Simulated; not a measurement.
Consider VSe2 (1H sheet).

The cell holds 3 atoms: 1 V and 2 Se. Cell: a = 3.323 Å, b = 3.323 Å, c = 30.368 Å, α = 90.0°, β = 90.0°, γ = 120.0°. Vacuum lies along c.

```xyz
3
Lattice="-2.8780 1.6616 0.0000 0.0000 -3.3232 0.0000 0.0000 0.0000 30.3681" Properties=species:S:1:pos:R:3
V     0.0000    0.0000    9.4778
Se   -0.9593   -1.6616   11.0687
Se   -0.9593   -1.6616    7.8870
```

The structure was relaxed with PBE. The structure was generated from a model, not taken from a measurement. The runs that relaxed it are not among those shown. The program's search for lower electronic states was switched off, so nothing shows that the state found is the lowest. PAW set soft_2, made with PBE.

A constrained-RPA run (non-magnetic PBE; V d + anion p, bands v7 to c4, 6×6×1 mesh, medium accuracy) builds 11 functions on bands 8.8 eV wide, with 13.0 electrons in the window. The bare on-site interaction is 18.1 eV and the bare J 0.62 eV.

Q: What U and J survive the screening?

On the V d shell, U = 8.91 eV (49 % of the bare value), U′ = 7.90 eV, J = 0.50 eV.

The parent state is non-magnetic and the interaction static (zero frequency); U depends on the window and the orbitals, so it belongs to this model alone. A window that holds the anion p bands defines a model with explicit ligands; its U belongs to that model and is not the U of DFT+U.

The run (SCF and constrained RPA, PBE, VSe2, 3 atoms, k-mesh 12×12×1, cutoff 420 eV, screening k-mesh 6×6×1) took 13 min on 4 threads of Arm Neoverse V1, shared host.

[Paths, hosts, dates, memory and timing lines, banners, echoed tables and standing remarks are left out of the program output.]

[Logs are printed without paths, hosts, clocks, repeated set-up lines and the standing remarks that a program may print on its own settings, such as how far it seeks lower states.]

[Runs of the session that timed out or met a known fault of the program may be left out.]

[Hosts, paths, dates, database ids (printed as entryN), source tags and the programs' standing remarks are cut or masked in the printed files.]
